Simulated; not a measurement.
# Calculated records

MgPbF4, from a guessed structure to a relaxed one. Symmetry: P4/mmm, No. 123, tetragonal system. The conventional cell has a = 3.818 Å, b = 3.818 Å, c = 5.779 Å, α = 90.00°, β = 90.00°, γ = 90.00°. Nearest to Pb lie 8 F at 2.53 Å. Mg has 8 F at 2.27 Å nearest. Nearest to F lie 2 Mg at 2.27 Å and 2 Pb at 2.53 Å. Farther neighbours and most contacts between anions are not listed. The calculation used DFT, PBE, plane-wave PAW, files of the set soft_1, scalar-relativistic, no spin, cell and ions relaxed at zero pressure; PAW set soft_1 (and 1 further level or step), with cutoff 420 eV, 7×7×5 k-mesh, Fermi-Dirac occupations, smearing width 0.05 eV, PAW set soft 1 in one of its runs. The space group, relaxed is P4/mmm and the conventional cell is a = 3.818, b = 3.818, c = 5.779 Å; α = 90.0°, β = 90.0°, γ = 90.0°. The volume per atom is 14.04 Å³ (guess 14.34). It took 2 runs, 15 s in all on 4 threads of Arm Neoverse V1, shared host (the runs of this entry). MgPbF4 relaxes to P4/mmm with a = 3.818, b = 3.818 and c = 5.779 Å. The guessed volume was 2 % too large. Spin-orbit coupling is left out, which can matter for elements this heavy.

```
Pb Mg F
1.0
     3.81761    0.00000    0.00000
     0.00000    3.81761    0.00000
     0.00000    0.00000    5.77902
Pb Mg F
1 1 4
Cartesian
  1.9088 1.9088 0.0000
  0.0000 0.0000 2.8895
  0.0000 1.9088 1.6547
  0.0000 1.9088 4.1243
  1.9088 0.0000 4.1243
  1.9088 0.0000 1.6547
```

[Logs are printed without paths, hosts, clocks, repeated set-up lines and the standing remarks that a program may print on its own settings, such as how far it seeks lower states.]

[Hosts, paths, dates, database ids (printed as entryN), source tags and the programs' standing remarks are cut or masked in the printed files.]
